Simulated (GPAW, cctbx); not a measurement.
# C under hydrostatic strain (PBE): the mean inner potential

Strain changes the phase that electron holography measures. Question: does V₀ of C scale with the atom density n, as it must for free atoms?

C (Fd-3m, 8 atoms in the cube) is run at 7 fixed lattice constants; settings at the smallest: PBE, 600 eV, 11×11×11 k-points, Fermi–Dirac width 0.02 eV. All densities: GPAW, PBE, all-electron density rebuilt from PAW, static atoms, no spin–orbit coupling; “free” means superposed spherical PBE atoms. V₀ of the crystal comes from an unrelaxed slab of 24 atoms, normal [001] (PBE, 500 eV, 5×5×1 k-points, Fermi–Dirac width 0.02 eV).

| a (Å) | n (atoms per 100 Å³) | V₀ free (V) | V₀ crystal (V) |
| --- | --- | --- | --- |
| 3.4301 | 19.823 | 24.61 | 23.16 |
| 3.4837 | 18.922 | 23.49 | 22.35 |
| 3.5301 | 18.186 | 22.57 | 21.65 |
| 3.5730 | 17.538 | 21.77 | 21.07 |
| 3.6194 | 16.873 | 20.94 | 20.43 |
| 3.7159 | 15.592 | 19.35 | 19.16 |

**Problem.** Fit V₀ of the crystal against n and predict it at a = 3.6659 Å.

Take x = n − 17.6. Least squares by hand for V₀ = A + B·x, n = 6: Σx = 1.3340, Σy = 127.820, Σx² = 11.59725, Σxy = 39.086. B = (nΣxy − ΣxΣy)/(nΣx² − (Σx)²) = 0.944, A = (Σy − BΣx)/n = 21.093. Residuals: -0.03, +0.01, 0.00, +0.04, +0.02, -0.04 V.

At x = -1.361 the line gives 19.81 V.

The withheld run gives 19.80 V: the line misses by 0.00 V, on a range of 4.00 V across the series. Its full row: a (Å) 3.6659, n (atoms per 100 Å³) 16.239, V₀ free (V) 20.16, V₀ crystal (V) 19.80.

Free atoms give V₀ ∝ n exactly (1.241 V per unit of n). The crystal follows n^0.79, more slowly: compression draws the valence density in, which takes back part of the gain. Bonding and surfaces lower V₀ by 1 % at the largest cell and 6 % at the smallest. The slab's surface dipoles are part of these values.

Wall times in the study that this comes from, which may hold more runs than are used here (C), on shared hosts:

| program | run | level | atoms | k-mesh | cutoff | hardware | runs | wall time |
| --- | --- | --- | --- | --- | --- | --- | --- | --- |
| GPAW | SCF and density | PBE | 2 | 11×11×11 | 600 eV | 4 MPI ranks of Arm Neoverse V2 | 6 | 3.4 to 4.1 s each |
| cctbx | structure factors | – | – | – | – | 1 thread of Arm Neoverse V2 | 7 | 0.23 to 0.29 s each |
| GPAW | slab of the crystal | PBE | – | 5×5×1 | 500 eV | 4 MPI ranks of Arm Neoverse V2 | 7 | 44 to 59 s each |
| GPAW | SCF and density | PBE | 2 | 10×10×10 | 600 eV | 4 MPI ranks of Arm Neoverse V2 | 1 | 4.3 s |

Each time is that of one step. Some steps read the files of earlier runs, which need not all be listed here.
